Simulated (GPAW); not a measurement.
Consider SiC (zinc-blende (SiC)1-x(GeC)x, x = 0, F-43m).

```xyz
16
Lattice="0.0000 4.3600 4.3600 4.3600 0.0000 4.3600 4.3600 4.3600 0.0000" Properties=species:S:1:pos:R:3 pbc="T T T"
Si    0.0000    0.0000    0.0000
C     1.0900    1.0900    1.0900
Si    2.1800    2.1800    0.0000
C     3.2700    3.2700    1.0900
Si    2.1800    0.0000    2.1800
C     3.2700    1.0900    3.2700
Si    4.3600    6.5400    6.5400
C     5.4500    3.2700    3.2700
Si    0.0000    2.1800    2.1800
C     1.0900    3.2700    3.2700
Si    6.5400    4.3600    6.5400
C     3.2700    5.4500    3.2700
Si    2.1800    2.1800    4.3600
C     3.2700    3.2700    5.4500
Si    4.3600    4.3600    4.3600
C     5.4500    5.4500    5.4500
```

Absorber: atom 2, with 4 Si at 1.89 Å (tetrahedral). Method: GPAW, LDA, excited-electron core hole (neutral cell), 16-atom cell with 6.2 Å between holes, 5×5×5 k points, dipole transitions, Gaussian full width 0.9 eV up to 4 eV, rising linearly to 3.5 eV at 25 eV.

What does the C K edge look like?

Main maxima up to 24 eV above the zero (height): 3.1 eV (1.30), 6.1 eV (1.96), 8.2 eV (2.27), 11.2 eV (1.33) and 19.2 eV (1.11). A K edge sees empty p states on the absorber. The total-energy difference is 286.77 eV. One term is added: -6.67 eV, since the hole is spin-paired here and a spin-polarised one costs that much less in the free atom (computed apart). The photon energy is then 280.10 eV. The functional leaves an error in such absolute values: in the free atom LDA prices this hole 2.9 eV below PBE (computed apart), and PBE is itself good to a few eV.

The C K spectrum (energy from the bottom of the conduction band, which holds the excited electron; intensity scaled to a mean of 1 over the first 20 eV):

```csv
E (eV),intensity
-2.0,0.00
-1.5,0.00
-1.0,0.00
-0.5,0.00
0.0,0.01
0.5,0.04
1.0,0.11
1.5,0.26
2.0,0.50
2.5,0.91
3.0,1.29
3.5,1.22
4.0,1.12
4.5,0.99
5.0,1.18
5.5,1.75
6.0,1.96
6.5,1.91
7.0,1.89
7.5,2.04
8.0,2.24
8.5,2.20
9.0,1.84
9.5,1.41
10.0,1.15
10.5,1.16
11.0,1.30
11.5,1.29
12.0,1.02
12.5,0.66
13.0,0.39
13.5,0.27
14.0,0.26
14.5,0.30
15.0,0.34
15.5,0.37
16.0,0.39
16.5,0.42
17.0,0.51
17.5,0.65
18.0,0.84
18.5,1.00
19.0,1.10
19.5,1.10
20.0,1.02
20.5,0.91
21.0,0.81
21.5,0.75
22.0,0.73
22.5,0.72
23.0,0.70
23.5,0.68
24.0,0.64
24.5,0.59
```

The holes are only 6.2 Å apart, so the shape is probably not converged with cell size; no larger cell was run here. The mesh is coarse (0.25 Å⁻¹ between points), so small maxima may be mesh ripples. Lifetime broadening is put in by hand, and intensities beyond about 20 eV depend on it and on the partial waves; weight that the partial waves miss at high energy is lost.

Run times and hardware (GPAW, LDA, SiC, 16 atoms, cutoff 500 eV), all on 4 MPI ranks of Intel Xeon at 2.60GHz (Ice Lake), shared host:

| run | k-mesh | spectrum's k-mesh | empty bands | core hole | wall time |
| --- | --- | --- | --- | --- | --- |
| SCF | 5×5×5 | – | – | – | 23 s |
| core-level spectrum | 3×3×3 | 5×5×5 | 87 | XCH | 42 s |

[Banner, clock and machine lines of the logs are left out without a mark of their own.]

[Logs are printed without paths, hosts, clocks, repeated set-up lines and the standing remarks that a program may print on its own settings, such as how far it seeks lower states.]

[Hosts, paths, dates, database ids (printed as entryN), source tags and the programs' standing remarks are cut or masked in the printed files.]

[Lists of maxima count a maximum above −3 eV only where it reaches 4 % of the highest in the window and stands out from its surroundings by 2 % of it (1.5 % where it reaches 55 %); shoulders and weaker maxima are passed over, and of the rest the first, up to two pre-edge ones and the few strongest are named.]
